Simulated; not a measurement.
# Sb monolayer: phonon inputs changed, part 2 of 2

Wanted: the effect of changed and faulty phonon settings on Sb monolayer.

DFT PBEsol, scalar-relativistic, plane waves, PAW.

So far, highest frequency on the path or at a solved wavevector (cm⁻¹): step 3 (response at finite wavevector) 205.

## 4. Test: the unrelaxed cell

The change under test: the unrelaxed cell. Away from rest the second derivatives are not those of a minimum. Against the base run the input also has a 2×2×1 q mesh, its own field response in place of the typed tensors, a 10×10×1 k mesh and a cap on SCF iterations.

The program solves this slab on a cell height of its own, 27.1 Å, in place of the one typed.

input.yaml reads:

```yaml
crystal:
  lattice:
    - [4.12, 0.0, 0.0]
    - [-2.06, 3.56802, 0.0]
    - [0.0, 0.0, 20.0]
  atoms:
    - { symbol: Sb, position: [0.333333, 0.666667, 0.541] }
    - { symbol: Sb, position: [0.666667, 0.333333, 0.459] }
  periodic: [true, true, false]
kpoints:
  mp_grid: { grid: [10, 10, 1] }
hamiltonian:
  xc: pbesol
scf:
  occupations: { method: fixed }
  max_iter: 80
output:
  eigenvalues: true
phonons:
  method: dfpt
  dielectric: true
  qmesh: [2, 2, 1]
  temperatures: { t_max: 1000, t_step: 50 }
  qpath:
    path:
      - [0.0, 0.0, 0.0]
      - [0.5, 0.0, 0.0]
      - [0.33333333, 0.33333333, 0.0]
      - [0.0, 0.0, 0.0]
    npoints: 10
  isolated: true
```

Started as:

```sh
$ dft run input.yaml --threads 8 --pin off --max-ram 14336MiB --backend cpu --events-out ev --progress --plain --runs-dir out
```

Numbers of over 12 decimals in the logs are rounded to 6 here.

The log of the run:

```text
Warning: crystal.periodic: the lattice vector that does not repeat stood 0.000° off the slab's normal, 20.000 Å along it as the deck builds it. The run solves the slab on a vector along the normal, 27.080 Å long, with every atom where it was (on the deck's vector they left 18.36 Å outside them, and the widest stretch free of ions among them is 1.64 Å). A fractional position that the run reports is one of the run's ce [...]
Warning: the atoms were moved onto the symmetric positions of the space group found under crystal.symmetry.tolerance 1.0e-5 (fractional; no operation is sought that the atoms, as they stand in a round, miss by more than twice it, and no atom is moved by as much as it), and the run uses the moved positions. Before a round's move an operation carried an atom to 4.12e-6 Å from where it should land, the largest such dist [...]
[...]
crystal.periodic: the lattice vector that does not repeat stood 0.000° off the slab's normal, 20.000 Å along it as the deck builds it. The run solves the slab on a vector along the normal, 27.080 Å long, with every atom where it was (on the deck's vector they left 18.36 Å outside them, and the widest stretch free of ions among them is 1.64 Å). A fractional position that the run reports is one of the run's cell, which [...]
[...]
Crystal: 2 atoms, lattice volume = 398.083 Å³
Basis set: ecut = 420 eV, 7687 PW (Γ), exchange–correlation on 60×60×384 points (8 copies of the dense FFT grid, shifted against one another)
Bands: 19, of which v1, the nominal top of the filled ones, is band 15 counted from 1 (14 counted from 0)
Symmetry: 12 space group operations
k-points: 31 of 100 (irreducible under 2 space group operations, time reversal used)
[...]
SCF iter   1: F=—  HF=-12815.787882 eV  |F-HF|=—  |Δ(HF+E_count)|=         —  Δρ=1.27e-3  dr2=9.13e-3  ethr=1.77e-3  ⟨swp⟩=7.3  Hψ=3121  notcnv=0  defer=55
[...]
SCF iter   8: F=-12815.786457 eV  HF=-12815.786457 eV  |F-HF|=3.27e-11  |Δ(HF+E_count)|=   1.26e-9  Δρ=4.73e-8  dr2=1.04e-11  ethr=1.00e-12  ⟨swp⟩=25.1  Hψ=6266  notcnv=0
SCF 1 converged in 8 iterations: F = -12815.786457 eV  dr2 = 1.04e-11
[...]
Bands: 16, of which v1, the nominal top of the filled ones, is band 15 counted from 1 (14 counted from 0)
k-points: 56 of 196 (irreducible under 2 space group operations, time reversal used)
[...]
Eigensolver: Dense (56 Hₖ)
SCF iter   1: F=—  HF=-12815.785419 eV  |F-HF|=—  |Δ(HF+E_count)|=         —  Δρ=2.95e-5  dr2=2.14e-6  ethr=1.00e-1
[...]
SCF iter   3: F=-12815.785420 eV  HF=-12815.785420 eV  |F-HF|=2.82e-9  |Δ(HF+E_count)|=   3.19e-7  Δρ=1.78e-6  dr2=1.46e-8  ethr=1.77e-9
SCF 1 converged in 3 iterations: F = -12815.785420 eV  dr2 = 1.46e-8
[...]
SCF converged after 8 iterations
Free energy (F): -12815.786457 eV
[...]
Internal energy: -12815.786457 eV  (E = F + TS)
E sigma→0 (E₀):  -12815.786457 eV
Fermi energy:    -4.873253 eV
[...]
--- Band table (eV; the first three rows and the last of 31) ---
  k-point 0: bands = [... 11 lower, -11.2292, -5.4769, -4.8733, -4.8733, -3.3348, -2.1046, -2.1046, -0.4674]
  k-point 1: bands = [... 11 lower, -11.2271, -5.8164, -5.4338, -5.1081, -2.8080, -2.1349, -1.8817, -0.3300]
  k-point 2: bands = [... 11 lower, -11.2911, -7.0361, -5.5821, -5.3799, -3.3271, -1.5187 (-1.5186°), -1.4440, -0.0462]
  k-point 30: bands = [... 11 lower, -12.4312, -7.9031, -7.2988, -5.9961, -2.8685, -2.1200, -1.2172, 1.0051]
  ° read free of the cell's end (the report's vacuum.weakly_bound_levels)
[...]
ASR residual: 4.985e-5 → 0.000e0 eV/Å²; symmetrization residual: 1.703e-5 eV/Å²
[...]
ASR residual per site (eV/Å²): 4.99e-5 4.78e-5
  Γ frequencies (cm⁻¹): 0.00 0.00 0.00 155.69 155.69 196.78
  ε∞ (high-frequency dielectric tensor):
        3.643035     0.000000     0.000000
        0.000000     3.643035    -0.000000
        0.000000    -0.000000     1.166516
[...]
5.695629     0.000000     0.000000
        0.000000     5.695629    -0.000000
        0.000000    -0.000000     0.358835
[...]
Born effective charges Z* (e; rows j = field, columns β = displacement):
    site 0:
         0.00000   -0.00000    0.00000
        -0.00000    0.00000   -0.00000
        -0.00000    0.00000    0.00000
    site 1:
         0.00000    0.00000    0.00000
         0.00000    0.00000    0.00000
         0.00000   -0.00000    0.00000
  Z* charge neutrality: 7.346e-3 e pre-enforcement
  solved inside a basis spanned on kpoints, on 14×14×1 k-points, its susceptibility summed on 18×18×1: ε∞ is read to err by 1.6e-2, Z* by 2.1e-2 e (field_mesh: kpoints solves on kpoints)
  optical modes at Γ without the LO–TO term, one row a degenerate level:
      ω (cm⁻¹)  modes    IR ((D/Å)²/amu)
        155.69      2             0.0000
        196.78      1             0.0000
--- Phonons (arbitrary-q DFPT): 2 irreducible q on the 2×2×1 mesh ---
[...]
interpolated dispersion: 31 rows × 6 modes
[...]
zero-point energy: 0.036471 eV/cell   skipped modes (ω ≤ 0): 11, of them read as no rigid motion or as one in doubt: 8 (1.852e-1 modes/cell left out, lowest -9.42 cm⁻¹)   left out of the sums: 3.24e-2 of the cell's modes: C_V's classical limit lies that fraction below 3 k_B per atom; for a crystal, a wire or a layer, F and S can be off by more, and a phonons.interpolated_qmesh denser along its periods is the remedy for the sampling
```

It took 1.8 min on 8 threads of Intel Xeon Platinum 8488C (Sapphire Rapids), shared host; peak memory 1.7 GiB.

The run finished. A setting was moved off its sound value on purpose, so it serves as a test and not as the result.

The fault put into the input: phonons at the unrelaxed input cell.

## 5. Test: no field response

The change under test: no field response. Without Born charges the interpolation lacks the dipole term. Against the base run the input also has a 2×2×1 q mesh and a 10×10×1 k mesh.

input.yaml reads:

```yaml
crystal:
  lattice:
    - [4.0430158215, 0.0, 0.0]
    - [-2.0215079107, 3.5013544093, 0.0]
    - [0.0, 0.0, 27.08]
  atoms:
    - { symbol: Sb, position: [0.3333333333, 0.6666666667, 0.3994468957] }
    - { symbol: Sb, position: [0.6666666667, 0.3333333333, 0.3391055415] }
  periodic: [true, true, false]
kpoints:
  mp_grid: { grid: [10, 10, 1] }
hamiltonian:
  xc: pbesol
scf:
  occupations: { method: fixed }
output:
  eigenvalues: true
phonons:
  method: dfpt
  qmesh: [2, 2, 1]
  temperatures: { t_max: 1000, t_step: 50 }
  qpath:
    path:
      - [0.0, 0.0, 0.0]
      - [0.5, 0.0, 0.0]
      - [0.33333333, 0.33333333, 0.0]
      - [0.0, 0.0, 0.0]
    npoints: 10
```

The log of the run:

```text
[...]
Crystal: 2 atoms, lattice volume = 383.345 Å³
Basis set: ecut = 420 eV, 7519 PW (Γ), exchange–correlation on 60×60×384 points (8 copies of the dense FFT grid, shifted against one another)
Bands: 19, of which v1, the nominal top of the filled ones, is band 15 counted from 1 (14 counted from 0)
Symmetry: 12 space group operations
k-points: 14 of 100 (irreducible under 6 space group operations, time reversal used)
[...]
SCF iter   1: F=—  HF=-12815.806503 eV  |F-HF|=—  |Δ(HF+E_count)|=         —  Δρ=1.31e-3  dr2=9.23e-3  ethr=1.77e-3  ⟨swp⟩=7.4  Hψ=1422  notcnv=0  defer=23
[...]
SCF iter   9: F=-12815.804680 eV  HF=-12815.804680 eV  |F-HF|=5.46e-12  |Δ(HF+E_count)|=  1.09e-11  Δρ=2.28e-8  dr2=2.78e-12  ethr=1.00e-12  ⟨swp⟩=23.0  Hψ=2613  notcnv=0
SCF 1 converged in 9 iterations: F = -12815.804680 eV  dr2 = 2.78e-12
[...]
SCF converged after 9 iterations
Free energy (F): -12815.804680 eV
[...]
Internal energy: -12815.804680 eV  (E = F + TS)
E sigma→0 (E₀):  -12815.804680 eV
Fermi energy:    -4.771612 eV
[...]
--- Band table (eV; the first three rows and the last of 14) ---
  k-point 0: bands = [... 11 lower, -11.2677, -5.5773, -4.7716, -4.7716, -3.0934, -1.9492, -1.9492, -0.4945]
  k-point 1: bands = [... 11 lower, -11.2513, -5.7795, -5.5233, -5.0280, -2.6280, -1.9251, -1.7080, -0.3407]
  k-point 2: bands = [... 11 lower, -11.2779, -7.1116, -5.5395, -5.4346, -3.2543, -1.3299 (-1.3298°), -1.2407, -0.0541]
  k-point 13: bands = [... 11 lower, -13.0445, -8.4791, -7.0481, -6.4538, -3.3717, -1.5240, -1.0046, 1.9305]
  ° read free of the cell's end (the report's vacuum.weakly_bound_levels)
[...]
ASR residual: 4.447e-5 → 0.000e0 eV/Å²; symmetrization residual: 1.369e-5 eV/Å²
[...]
ASR residual per site (eV/Å²): 4.12e-5 4.45e-5
  Γ frequencies (cm⁻¹): 0.00 0.00 0.00 164.31 164.31 205.15
--- Phonons (arbitrary-q DFPT): 2 irreducible q on the 2×2×1 mesh ---
[...]
interpolated dispersion: 31 rows × 6 modes
[...]
```

Wall time 50 s (8 threads); peak memory 1.6 GiB; 4.8 min of CPU time.

This step gave:

```yaml
gap_on_the_k_mesh: 1.143 eV
sum_rule_residual_before_enforcement: 4.45e-5 eV/Å²
lowest_frequency_on_the_path: -13.85 cm⁻¹
lowest_optical_zone_centre_mode: 164.3 cm⁻¹
lowest_mode_on_the_q_mesh_acoustic_modes_at_gamma_apart: 32.78 cm⁻¹
```

Frequencies (cm⁻¹) solved at each irreducible wavevector; negative means imaginary. Frequencies by wavevector, by row:

| q in reciprocal lattice units | star | mode 1 | mode 2 | mode 3 | mode 4 | mode 5 | mode 6 |
| --- | --- | --- | --- | --- | --- | --- | --- |
| 0 0 0 | 1 | 0 | 0 | 0 | 164.3 | 164.3 | 205.2 |
| 0 -0.5 0 | 3 | 32.8 | 40.7 | 53.2 | 157.6 | 163.6 | 183.5 |

Patterns of degenerate modes are one choice out of their space. Modes at Γ:

| mode | frequency (cm⁻¹) | symmetry |
| --- | --- | --- |
| 1 | 0.0 | acoustic |
| 2 | 0.0 | acoustic |
| 3 | 0.0 | acoustic |
| 4 | 164.3 | Eg |
| 5 | 164.3 | Eg |
| 6 | 205.2 | A1g |

With no field response the modes at Γ move by up to 0.1 cm⁻¹.

## 6. Test: Gaussian smearing 0.01 eV

The change under test: Gaussian smearing 0.01 eV. Smearing changes how the states near the Fermi level or the gap screen a displacement. Against the base run the input also has a 2×2×1 q mesh, no typed dielectric and Born tensors and a 10×10×1 k mesh.

input.yaml, as its differences from that of step 5:

```diff
@@ -14,3 +14,3 @@
 scf:
-  occupations: { method: fixed }
+  occupations: { method: gaussian, width: 0.01 }
 output:
```

The log of the run:

```text
[...]
Crystal: 2 atoms, lattice volume = 383.345 Å³
Basis set: ecut = 420 eV, 7519 PW (Γ), exchange–correlation on 60×60×384 points (8 copies of the dense FFT grid, shifted against one another)
Bands: 19, of which v1, the nominal top of the filled ones, is band 15 counted from 1 (14 counted from 0)
Symmetry: 12 space group operations
k-points: 14 of 100 (irreducible under 6 space group operations, time reversal used)
[...]
SCF iter   1: F=—  HF=-12815.806699 eV  |F-HF|=—  |Δ(HF+E_count)|=         —  Δρ=1.15e-3  dr2=7.86e-3  ethr=1.77e-3  ⟨swp⟩=14.5  Hψ=2281  notcnv=0
[...]
SCF iter   9: F=-12815.804680 eV  HF=-12815.804680 eV  |F-HF|=1.82e-12  |Δ(HF+E_count)|=  2.82e-10  Δρ=2.03e-8  dr2=1.49e-12  ethr=1.00e-12  ⟨swp⟩=9.8  Hψ=1992  notcnv=0
SCF 1 converged in 9 iterations: F = -12815.804680 eV  dr2 = 1.49e-12
[...]
WARN: eigensolver did not converge in 9 slots of this pass, the one above among them; of largest residual over every band (k=10): 1 band(s) unlocked (lowest unlocked band 18, counted from 0; max residual 2.26e-3 eV among the unlocked bands, 2.26e-3 eV over every band); of lowest unlocked band (k=0): band 18
[...]
SCF converged after 9 iterations
Free energy (F): -12815.804680 eV
[...]
Internal energy: -12815.804680 eV  (E = F + TS)
E sigma→0 (E₀):  -12815.804680 eV
Fermi energy:    -4.200057 eV
[...]
--- Band table (eV; the first three rows and the last of 14) ---
  k-point 0: bands = [... 11 lower, -11.2677, -5.5773, -4.7716, -4.7716, -3.0934, -1.9492, -1.9492, -0.4944]
  k-point 1: bands = [... 11 lower, -11.2513, -5.7795, -5.5233, -5.0280, -2.6280, -1.9251, -1.7080, -0.3407]
  k-point 2: bands = [... 11 lower, -11.2779, -7.1116, -5.5395, -5.4346, -3.2543, -1.3298 (-1.3298°), -1.2407, -0.0541]
  k-point 13: bands = [... 11 lower, -13.0445, -8.4791, -7.0481, -6.4538, -3.3717, -1.5240, -1.0046, 1.9305]
  ° read free of the cell's end (the report's vacuum.weakly_bound_levels)
[...]
ASR residual: 4.256e-5 → 0.000e0 eV/Å²; symmetrization residual: 3.144e-6 eV/Å²
[...]
ASR residual per site (eV/Å²): 4.26e-5 4.25e-5
  Γ frequencies (cm⁻¹): 0.00 0.00 0.00 164.31 164.31 205.15
--- Phonons (arbitrary-q DFPT): 2 irreducible q on the 2×2×1 mesh ---
[...]
interpolated dispersion: 31 rows × 6 modes
[...]
```

Wall time 52 s (8 threads); peak memory 1.6 GiB; 4.8 min of CPU time.

This step gave:

| Property | Result |
| --- | --- |
| sum-rule residual before enforcement | 4.26e-5 eV/Å² |

Frequencies (cm⁻¹) solved at each irreducible wavevector; negative means imaginary. Frequencies by wavevector, by row:

| q in reciprocal lattice units | star | mode 1 | mode 2 | mode 3 | mode 4 | mode 5 | mode 6 |
| --- | --- | --- | --- | --- | --- | --- | --- |
| 0 0 0 | 1 | 0 | 0 | 0 | 164.3 | 164.3 | 205.2 |
| 0 -0.5 0 | 3 | 32.8 | 40.7 | 53.2 | 157.6 | 163.6 | 183.5 |

Patterns of degenerate modes are one choice out of their space. Modes at Γ:

| mode | frequency (cm⁻¹) | symmetry |
| --- | --- | --- |
| 1 | 0.0 | acoustic |
| 2 | 0.0 | acoustic |
| 3 | 0.0 | acoustic |
| 4 | 164.3 | Eg |
| 5 | 164.3 | Eg |
| 6 | 205.2 | A1g |

With Gaussian smearing 0.01 eV the modes at Γ move by up to 0.1 cm⁻¹. The gap is many times the width, so the smearing changes the occupations by next to nothing.

## 7. Summary of results

* highest optical mode at the zone centre (no LO-TO term), base: 205 cm⁻¹
* lowest optical zone-centre mode, base: 164 cm⁻¹
* highest optical mode at the zone centre (no LO-TO term), no field response: 205 cm⁻¹
* lowest optical zone-centre mode, no field response: 164 cm⁻¹
* highest optical mode at the zone centre (no LO-TO term), Gaussian smearing 0.01 eV: 205 cm⁻¹
* lowest optical zone-centre mode, Gaussian smearing 0.01 eV: 164 cm⁻¹

**Reading.** Of the tests that ran, the largest move (8.7 cm⁻¹) comes with the unrelaxed cell. With the unrelaxed cell the modes at Γ move by up to 8.7 cm⁻¹, and the result is not to be trusted. With no field response the modes at Γ move by up to 0.1 cm⁻¹. With Gaussian smearing 0.01 eV the modes at Γ move by up to 0.1 cm⁻¹. The gap is many times the width, so the smearing changes the occupations by next to nothing. In a sheet or slab the interpolated bending branch near Γ is rough, since the rotational sum rule isn't imposed. Dielectric tensors refer to the cell with its vacuum. Spin-orbit coupling is left out, which can matter for the heavy elements here. The starting cell was built on a prototype and not taken from a measurement. These are harmonic frequencies at zero temperature: anharmonic shifts, linewidths and thermal expansion are left out.

[Logs are printed without paths, hosts, clocks, repeated set-up lines and the standing remarks that a program may print on its own settings, such as how far it seeks lower states.]

[Hosts, paths, dates, database ids (printed as entryN), source tags and the programs' standing remarks are cut or masked in the printed files.]
